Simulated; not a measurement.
# OCH3 on Cu(110), longbridge start, 2x2 cell: work function, bands and core levels, part 3 of 4

Aim: how the adsorbate changes the work function, the valence spectrum and the core levels in OCH3 on Cu(110), longbridge start, 2x2 cell.

DFT, PBE, plane-wave PAW, scalar-relativistic; PAW set soft_1.

So far, work function, upper face (eV): step 2 (the clean face) 4.39; step 3 (relaxing the atoms) 4.00.

## 4. Bands by layer (continued)

Peaks of A(k,E) at the labelled points: for each region the eleven nearest the zero at most, each over 6 % of that point's highest, less those above the energy where the solved bands run out; weight and spread sum the levels within three half widths or 0.3 eV, so near peaks share levels. Peaks of the spectral function, the first 40 of 158 rows:

| point | weight on | E (eV) | A (1/eV) | weight near the peak | rms spread of levels (eV) |
| --- | --- | --- | --- | --- | --- |
| X | total | -5.92 | 3.488 | 2.176 | 0.145 |
| X | total | -5.02 | 2.682 | 0.983 | 0.068 |
| X | total | -4.52 | 4.433 | 1.978 | 0.064 |
| X | total | -3.38 | 5.738 | 3.323 | 0.204 |
| X | total | -2.82 | 12.06 | 8.337 | 0.199 |
| X | total | -2.42 | 8.921 | 10.73 | 0.302 |
| X | total | -2.08 | 10.2 | 8.361 | 0.25 |
| X | total | -1.5 | 13.77 | 8.243 | 0.137 |
| X | total | 0.02 | 1.83 | 0.679 | 0.029 |
| X | total | 1.16 | 2.477 | 1.182 | 0.069 |
| X | total | 2.26 | 1.577 | 0.685 | 0.032 |
| X | top | -3.46 | 0.324 | 0.214 | 0.195 |
| X | top | -2.52 | 0.197 | 0.147 | 0.234 |
| X | top | -2.12 | 0.142 | 0.142 | 0.295 |
| X | top | -1.56 | 0.25 | 0.196 | 0.209 |
| X | top | -1.22 | 0.266 | 0.257 | 0.245 |
| X | top | -1.04 | 0.269 | 0.181 | 0.157 |
| X | top | 0.02 | 0.127 | 0.052 | 0.016 |
| X | top | 1.14 | 0.147 | 0.069 | 0.067 |
| X | top | 2.26 | 0.565 | 0.266 | 0.037 |
| X | middle | -5.92 | 1.906 | 1.123 | 0.108 |
| X | middle | -5.02 | 1.425 | 0.53 | 0.082 |
| X | middle | -4.54 | 2.19 | 0.962 | 0.076 |
| X | middle | -3.36 | 3.351 | 2.113 | 0.21 |
| X | middle | -2.82 | 6.9 | 4.707 | 0.2 |
| X | middle | -2.42 | 4.686 | 5.672 | 0.305 |
| X | middle | -2.08 | 5.42 | 4.59 | 0.259 |
| X | middle | -1.52 | 6.713 | 4.199 | 0.148 |
| X | middle | 0.02 | 1.023 | 0.398 | 0.038 |
| X | middle | 1.1 | 0.636 | 0.31 | 0.102 |
| X | middle | 2.26 | 0.549 | 0.233 | 0.038 |
| X | bottom | -5.02 | 1.216 | 0.445 | 0.006 |
| X | bottom | -4.5 | 2.141 | 0.93 | 0.025 |
| X | bottom | -3.38 | 2.129 | 1.088 | 0.188 |
| X | bottom | -2.8 | 5.026 | 3.508 | 0.191 |
| X | bottom | -2.42 | 4.057 | 4.908 | 0.3 |
| X | bottom | -2.1 | 4.642 | 3.622 | 0.234 |
| X | bottom | -1.48 | 6.998 | 3.843 | 0.114 |
| X | bottom | -0.8 | 1.411 | 0.569 | 0.161 |
| X | bottom | 0.02 | 0.679 | 0.229 | 0.003 |

The DOS has structure finer than the step of the table below, so its rows give means over 1 eV, whole bins alone (the curve runs from -21.9 to 4.97 eV). Peaks (eV: height): total -2.6: 79.5, -1.6: 104; Cu 3d -2.6: 75.9, -1.6: 102; Cu 4s -5.5: 3.82, -4.4: 4.39, 0.1: 4.21, 1.1: 4.26; O 2p -12.1: 0.662, -6.8: 3.40, -3.5: 1.48, -1.2: 1.90; Cu 4p* 2.7: 5.52, 3.2: 5.61.

* holds the states left over by the projection beside any projected weight of its own. DOS against E, zero at the Fermi level; means over each step; 7 of 9 lines; values in states/eV/cell:

```
E (eV)    total   Cu 3d   Cu 4s     O 2p   Cu 4p*    C 2p     H 1s
   -21        0       0       0        0        0       0        0
   -20     2.00  0.0195  0.0506   0.0439   8.0e-4   0.180   0.0805
   -19        0       0       0        0        0  8.3e-6   3.7e-6
   -18        0       0       0        0        0       0        0
   -17        0       0       0        0        0       0        0
   -16        0       0       0        0        0       0        0
   -15        0       0       0        0        0       0        0
   -14        0       0       0        0        0       0        0
   -13  0.00101       0  1.3e-5   9.7e-5        0  6.2e-5   3.1e-4
   -12     2.00  0.0163  0.0258    0.193  0.00579   0.123    0.607
   -11        0       0       0        0        0       0        0
   -10        0       0       0        0        0       0        0
    -9    0.125  7.7e-4   0.121  0.00127   9.4e-4  9.9e-4   3.3e-4
    -8     1.58  0.0221    1.47   0.0368   0.0175  0.0221  0.00759
    -7     5.78   0.267    2.00     1.41    0.101    1.38    0.598
    -6     5.62   0.711    2.88    0.483    0.133   0.935    0.457
    -5     8.83    4.98    3.50   0.0418    0.195  0.0585   0.0381
    -4     33.4    29.0    2.89    0.498    0.473   0.224    0.237
    -3     64.3    60.7    1.67    0.738    0.824   0.166    0.204
    -2     81.7    79.2    1.45    0.439    0.477  0.0462   0.0792
    -1     24.3    20.0    2.65    0.980    0.443  0.0390    0.125
     0     6.77    2.01    3.21    0.152     1.34  0.0131   0.0189
     1     6.66    1.00    3.29   0.0544     2.23  0.0242   0.0216
     2     6.65   0.535    2.80   0.0472     3.18  0.0290   0.0255
     3     7.66   0.356    1.84   0.0445     5.13  0.0378    0.162
     4     6.98   0.192    1.28   0.0370     5.06  0.0592    0.231
```

Sums over each group's atoms; a table of it gives point samples, which can step over narrow peaks. Table of DOS of the group by E, zero at the Fermi level; 7 of 13 lines; values in states/eV:

```csv
E (eV),other layers: Cu 3d,layer 1: Cu 3d,layer 3: Cu 3d,layer 2: Cu 3d,other layers: Cu 4s,adsorbate: O 2p,layer 3: Cu 4s
-21,0,0,0,0,0,0,0
-20,0,0.0423,2.1e-5,0.00277,5.0e-5,0.101,1.6e-4
-19,0,0,0,0,0,0,0
-18,0,0,0,0,0,0,0
-17,0,0,0,0,0,0,0
-16,0,0,0,0,0,0,0
-15,0,0,0,0,0,0,0
-14,0,0,0,0,0,0,0
-13,0,0,0,0,0,0,0
-12,0,0.0337,8.9e-5,0.00367,5.6e-5,0.444,3.6e-4
-11,0,0,0,0,0,0,0
-10,0,0,0,0,0,0,0
-9,0,0,0,0,5.7e-4,1.8e-5,7.0e-4
-8,0.00827,0.00464,0.00246,0.00474,0.425,0.0338,0.539
-7,0.0487,0.186,0.0268,0.0578,0.749,1.81,0.602
-6,0.221,0.124,0.126,0.198,1.27,0.278,0.689
-5,1.07,0.387,1.24,0.847,1.40,0.0329,0.734
-4,10.0,2.59,9.82,8.18,1.28,0.279,0.309
-3,25.1,10.3,12.2,14.9,0.662,0.655,0.241
-2,34.7,19.1,14.4,12.7,0.680,0.305,0.219
-1,2.12,3.57,1.21,1.29,1.22,1.26,0.474
0,0.869,0.516,0.482,0.424,1.64,0.149,0.706
1,0.414,0.217,0.206,0.220,1.55,0.0583,0.588
2,0.204,0.112,0.0974,0.106,1.23,0.0425,0.382
3,0.107,0.0765,0.0666,0.0615,0.633,0.0346,0.252
4,0.0535,0.0306,0.0489,0.0397,0.369,0.0371,0.286
```

This run's widths, added to any smearing of the DOS itself: Gaussian 0.15 eV, Lorentzian 0.05 eV. The intensity by binding energy, zero at the Fermi level; values in % of the maximum within 13 eV:

```
binding energy (eV)  21.2 eV  40.8 eV  1486.7 eV  2150 eV  9251.7 eV
                  0     3.25     2.99       2.80     3.89       33.4
                  2     78.9     85.0       85.8     85.9       89.9
                  4     36.8     34.6       34.0     35.4       70.9
                  6     12.6     7.56       2.84     4.64       54.4
                  8     1.47    0.989      0.917     1.72       24.2
                 10   0.0942   0.0872     0.0407   0.0469      0.202
                 12        -     21.3       2.81     3.91       16.8
                 14        -   0.0449     0.0180   0.0205     0.0670
                 16        -   0.0241     0.0128   0.0146     0.0462
                 18        -   0.0311     0.0158   0.0198     0.0751
                 20        -     21.5       9.29     13.4       61.9
```

Maxima picked by a test of local sharpness, so broad peaks and shoulders can be missing; peaks within 0.45 eV of a curve's cut are left out. Valence peaks, by row:

```
photon energy (eV)  binding energy (eV)  height (% of the maximum within 13 eV)  main shell  its share (%)
              21.2                  6.8                                     100        C 2p          45.76
              21.2                  6.4                                   81.67        C 2p          55.83
              21.2                 3.55                                   65.47       Cu 3d          51.88
              21.2                 2.65                                   77.51       Cu 3d          86.06
              21.2                  1.6                                   93.29       Cu 3d          91.41
              40.8                19.95                                   23.61        O 2s          61.26
              40.8                 12.1                                   26.92        C 2s          41.68
              40.8                  6.8                                   57.21        O 2p          58.84
              40.8                  6.4                                   38.18        C 2p          49.34
              40.8                 2.65                                   80.28       Cu 3d          90.08
              40.8                  1.6                                     100       Cu 3d          93.53
              1487                19.95                                    10.2        O 2s           92.5
              1487                 3.75                                   40.68       Cu 3d          96.64
              1487                 2.65                                   78.78       Cu 3d          98.42
              1487                 1.65                                     100       Cu 3d          99.07
              2150                19.95                                   14.65        O 2s          92.78
              2150                 12.1                                   4.936        C 2s          49.11
              2150                 3.75                                   41.56       Cu 3d          93.79
              2150                 2.65                                   79.24       Cu 3d          97.05
              2150                  1.6                                     100       Cu 3d          98.18
              9252                19.95                                   67.91        O 2s          91.74
              9252                 12.1                                   21.24        O 2s          49.32
              9252                 8.15                                   26.93       Cu 4s          99.62
              9252                 7.75                                   27.48       Cu 4s          99.56
              9252                  6.9                                   44.15       Cu 4s          96.72
              9252                  5.9                                   57.19       Cu 4s          97.78
              9252                  5.5                                   62.17       Cu 4s          97.22
              9252                 4.35                                    86.1       Cu 4s           81.4
              9252                 2.65                                   90.79       Cu 3d          64.97
              9252                  1.6                                     100       Cu 3d          75.33
              9252                 0.75                                   61.55       Cu 4s          90.43
              9252                 0.15                                   52.01       Cu 4s           94.5
```

The planar mean, electrostatic potential oscillates, so the rows of the table below give means over windows of 1.29 Å about each position, cut where the curve ends. Its maxima inside the range that stand out by 2 % of the span (Å: eV): 8.2: -7.36, 9.5: -7.60, 10.8: -7.27, 12.0: -8.56, 14.5: 3.36. Its minima: 7.6: -10.8, 8.7: -11.4, 10.0: -11.5, 11.3: -11.3, 12.6: -10.9, 15.5: 0.742.

From the Fermi level. Table of planar mean, electrostatic potential by z; means over each step:

| z (Å) | planar mean, electrostatic potential (eV) |
| --- | --- |
| 0.65 | 4.29 |
| 1.94 | 4.40 |
| 3.23 | 4.40 |
| 4.52 | 4.37 |
| 5.80 | 3.88 |
| 7.10 | -5.30 |
| 8.38 | -9.38 |
| 9.68 | -9.55 |
| 10.96 | -9.34 |
| 12.25 | -9.63 |
| 13.54 | -0.607 |
| 14.84 | 2.32 |
| 16.12 | 2.75 |
| 17.41 | 3.97 |
| 18.71 | 3.99 |
| 20.00 | 3.99 |
| 21.29 | 3.99 |
| 22.57 | 4.07 |

The intensity has structure finer than the step of the table below, so its rows give means over 1 eV, whole bins alone (the curve runs from -21.9 to 1.38 eV). Peaks (eV: height): C K -19.9: 15.4, -6.7: 98.7, -3.6: 15.3; C K, E along x -6.7: 201, -3.6: 33.7; C K, E along y -6.4: 245; C K, E along z -19.9: 46.2, -12.1: 31.8, -6.9: 69.0; O K -12.1: 16.3, -6.8: 99.4, -3.5: 48.8, -1.2: 59.4.

Shapes are the site's partial DOS without matrix elements, which overweights lines from ligand s bands. Table of intensity by emission energy less the core level's binding energy, zero at the Fermi level; means over each step; 7 of 9 lines; values in % of the unpolarised maximum:

```csv
emission energy less the core level's binding energy (eV),C K,"C K, E along x","C K, E along y","C K, E along z",O K,"O K, E along x","O K, E along y"
-21,0.147,0.00881,0.00861,0.423,0.0900,0.0208,0.0195
-20,6.58,0.0128,0.00999,19.7,1.76,0.0246,0.0220
-19,0.191,0.0118,0.0115,0.549,0.116,0.0271,0.0249
-18,0.0406,0.0138,0.0135,0.0943,0.0494,0.0314,0.0285
-17,0.0276,0.0165,0.0162,0.0501,0.0495,0.0368,0.0331
-16,0.0270,0.0201,0.0196,0.0412,0.0591,0.0439,0.0388
-15,0.0324,0.0251,0.0244,0.0477,0.0791,0.0534,0.0463
-14,0.0487,0.0322,0.0311,0.0828,0.129,0.0665,0.0562
-13,0.197,0.0429,0.0410,0.508,0.558,0.0855,0.0701
-12,4.52,0.0603,0.0573,13.4,7.70,0.116,0.0905
-11,0.154,0.0905,0.0838,0.288,0.419,0.164,0.122
-10,0.140,0.153,0.137,0.131,0.321,0.260,0.179
-9,0.315,0.325,0.265,0.355,0.653,0.511,0.303
-8,1.75,1.41,0.794,3.06,3.53,2.02,0.775
-7,52.3,86.3,33.6,37.0,56.4,60.2,15.6
-6,35.2,13.9,83.2,8.43,23.3,10.0,33.2
-5,3.04,5.05,2.24,1.84,3.68,3.45,1.98
-4,8.42,19.5,4.60,1.12,21.3,46.4,14.8
-3,6.61,9.71,7.75,2.37,32.2,47.0,45.0
-2,1.96,1.41,3.12,1.35,21.5,16.5,43.9
-1,1.52,1.01,2.27,1.30,39.1,33.3,79.7
0,0.346,0.138,0.179,0.699,5.87,7.81,8.59
```

Window up to 5.0 eV. Shell moments, by row:

```csv
element,shell,occupied states an atom,centre of occupied part (eV),rms width of occupied part (eV),centre up to the window's top (eV),rms width up to the window's top (eV)
H,1s,0.8148,-7.352,4.129,-5.164,5.775
C,2s,1.036,-13.91,3.548,-10.82,7.455
C,2p,3.183,-7.02,3.625,-6.366,4.335
O,2s,1.736,-17.53,5.119,-16.51,6.633
O,2p,4.965,-4.533,3.145,-4.207,3.403
Cu,4s,1.015,-4.203,2.511,-1.878,3.736
Cu,4p*,0.1584,-2.683,1.873,2.37,2.446
Cu,3d,9.808,-2.573,0.9867,-2.511,1.11
```

Recipe: projected DOS times atomic cross section and asymmetry factor (linear light, 0° from the polarisation), occupied states only, Fermi edge at 77 K, a Lorentzian width of 0.05 eV growing by 0 eV per eV of binding energy, and a resolution of 0.15 eV. Each atom is damped by exp[−depth/(λ cos θ)], θ = 30° from the normal, λ from the universal curve. Curves are cut 10 eV under the photon energy, above any shell that the free atom's threshold puts out of reach, or at the lower edge of the window: 11.2 eV at 21.2 eV, 21.9 eV at 40.8 eV, 21.9 eV at 1486.7 eV, 21.9 eV at 2150 eV and 21.9 eV at 9251.7 eV. A star in tables and legends marks shells that hold the states left over by the projection (1.3 % of the filled ones), a stand-in for orbitals that the files don't project on. Matrix elements of the solid and inelastic losses aren't modelled, nor non-dipole terms, which matter above 3 keV.

How the area divides among the shells (%):

| shell | 21.2 eV | 40.8 eV | 1486.7 eV | 2150 eV | 9251.7 eV |
| --- | --- | --- | --- | --- | --- |
| H 1s | 8.0 | 2.3 | 0.0 | 0.0 | 0.0 |
| C 2s | 0.0 | 1.9 | 0.4 | 0.5 | 0.9 |
| C 2p | 14.8 | 7.1 | 0.0 | 0.0 | 0.0 |
| O 2s | 0.0 | 2.3 | 1.9 | 2.7 | 5.4 |
| O 2p | 18.9 | 19.8 | 0.2 | 0.2 | 0.1 |
| Cu 4s | 0.7 | 0.7 | 5.1 | 9.7 | 63.8 |
| Cu 3d | 57.2 | 66.0 | 92.2 | 86.8 | 29.5 |

Cross sections used, in Mb an electron:

```
shell  21.2 eV  40.8 eV  1486.7 eV  2150 eV  9251.7 eV
 H 1s      1.9     0.29     3.0e-6   8.7e-7     6.0e-9
 C 2s     0.58     0.56     3.1e-4   1.1e-4     1.3e-6
 C 2p      2.7     0.84     9.8e-6   2.3e-6     6.5e-9
 O 2s        -     0.40     9.4e-4   3.5e-4     4.8e-6
 O 2p      2.7      1.6     6.3e-5   1.6e-5     5.3e-8
Cu 4s    0.027    0.035     2.8e-4   1.4e-4     5.4e-6
Cu 3d     0.80     1.00     8.0e-4   2.1e-4     5.7e-7
```

Regions along c: top from 13.3 to 19.7 Å, middle from 9.8 to 13.2 Å, bottom from 3.5 to 9.8 Å. The top region begins above the slab's first layer, so it holds the added atoms alone, and the space between regions isn't listed.

The largest force component on a free atom is 0.028 eV/Å, so the atoms are at rest for these settings too. At the Fermi level the DOS is 8.56 states/eV a cell.

Run time: 9.5 s on 1 × NVIDIA GB200 with 8 threads of Arm Neoverse V2, shared host (SCF, states at listed k-points and DOS, PBE, Cu20H3CO, 25 atoms, k-mesh 6×8×1, cutoff 420 eV).

[end of part 3 of 4]

[Logs are printed without paths, hosts, clocks, repeated set-up lines and the standing remarks that a program may print on its own settings, such as how far it seeks lower states.]

[Hosts, paths, dates, database ids (printed as entryN), source tags and the programs' standing remarks are cut or masked in the printed files.]

[Maps of the electrostatic potential energy from the program leave out the sawtooth potential of an applied field or a dipole correction, so their vacuum need not be flat; work functions include it.]
